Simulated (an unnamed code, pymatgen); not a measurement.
## What does TaBeC look like in a diffractometer?

```cif
data_sample
_cell_length_a 3.08824
_cell_length_b 3.08824
_cell_length_c 3.31945
_cell_angle_alpha 90.0000
_cell_angle_beta 90.0000
_cell_angle_gamma 120.0000
_space_group_name_H-M_alt 'P-6m2'
_space_group_IT_number 187
loop_
_space_group_symop_operation_xyz
  'x,y,z'
  '-x+y,-x,-z'
  '-y,x-y,z'
  'x,y,-z'
  '-x+y,-x,z'
  '-y,x-y,-z'
  '-y,-x,-z'
  'x,x-y,z'
  '-x+y,y,-z'
  '-y,-x,z'
  'x,x-y,-z'
  '-x+y,y,z'
loop_
_atom_site_label
_atom_site_type_symbol
_atom_site_fract_x
_atom_site_fract_y
_atom_site_fract_z
_atom_site_occupancy
  Ta1 Ta 0.000000 0.000000 0.000000 1
  C1 C 0.666667 0.333333 0.500000 1
  Be1 Be 0.333333 0.666667 0.500000 1
```

The structure is made up (other elements in a known structure type) and was relaxed with DFT (PBEsol) in that symmetry; it need not be stable.

Q: Which lines appear with neutrons of λ = 1.494 Å between 5° and 120°, and how strong are they (all lines; isotropic B of 0.79 Å² (Ta), 1.72 Å² (C) and 2.04 Å² (Be))?

```tsv
2θ (°)	d (Å)	I	hkl
26.010	3.3194	11.7	001
32.437	2.6745	0.3	100
42.039	2.0826	100.0	101
53.497	1.6597	22.3	002
57.864	1.5441	56.6	110
63.970	1.4102	0.2	102
64.491	1.4001	7.5	111
67.919	1.3372	0.1	200
74.060	1.2404	31.4	201
82.715	1.1305	54.0	112
84.926	1.1065	0.5	003
91.675	1.0413	0.3	202
93.875	1.0224	20.5	103
95.288	1.0109	0.3	210
101.154	0.9670	36.6	211
112.310	0.8994	1.3	113
113.841	0.8915	16.3	300
119.821	0.8633	0.8	212
```

The strongest lines are 101 at 42.04°, 110 at 57.86° and 112 at 82.72°. Calculated with pymatgen: kinematic powder neutron diffraction, constant wavelength, bound coherent scattering lengths of natural elements, Lorentz factor 1/(sin² θ cos θ), nuclear scattering alone.

Intensity goes as |F|² × multiplicity × Lorentz factor, with F = Σ b exp(−B s²) × Σ exp 2πi(hx + ky + lz) over the elements, s = sin θ/λ (b in fm):

| hkl | s (Å⁻¹) | Ta: b·T × phase sum | C: b·T × phase sum | Be: b·T × phase sum | abs F | m | L | I |
| --- | --- | --- | --- | --- | --- | --- | --- | --- |
| 101 | 0.240 | 6.60 × (1.00) | 6.02 × (0.50+0.87i) | 6.93 × (0.50-0.87i) | 13.1 | 12 | 8.3 | 100.0 |
| 002 | 0.301 | 6.43 × (1.00) | 5.69 × (1.00) | 6.47 × (1.00) | 18.6 | 2 | 5.5 | 22.3 |
| 003 | 0.452 | 5.88 × (1.00) | 4.68 × (-1.00) | 5.14 × (-1.00) | 3.9 | 2 | 3.0 | 0.5 |

For 101, |F| is 67 % of what all atoms in phase would give; for 003 it is 25 %.

Run times and hardware (TaBeC), all on 4 threads of Arm Neoverse V2, shared host:

| program | run | level | atoms | k-mesh | cutoff | wall time |
| --- | --- | --- | --- | --- | --- | --- |
| pymatgen | neutron powder pattern | – | – | – | – | 1.1 s |
| unnamed code | cell relaxation | PBEsol | 3 | 9×9×8 | 420 eV | 5.2 s |

[Logs are printed without paths, hosts, clocks, repeated set-up lines and the standing remarks that a program may print on its own settings, such as how far it seeks lower states.]

[A formula made up here can match a known compound.]
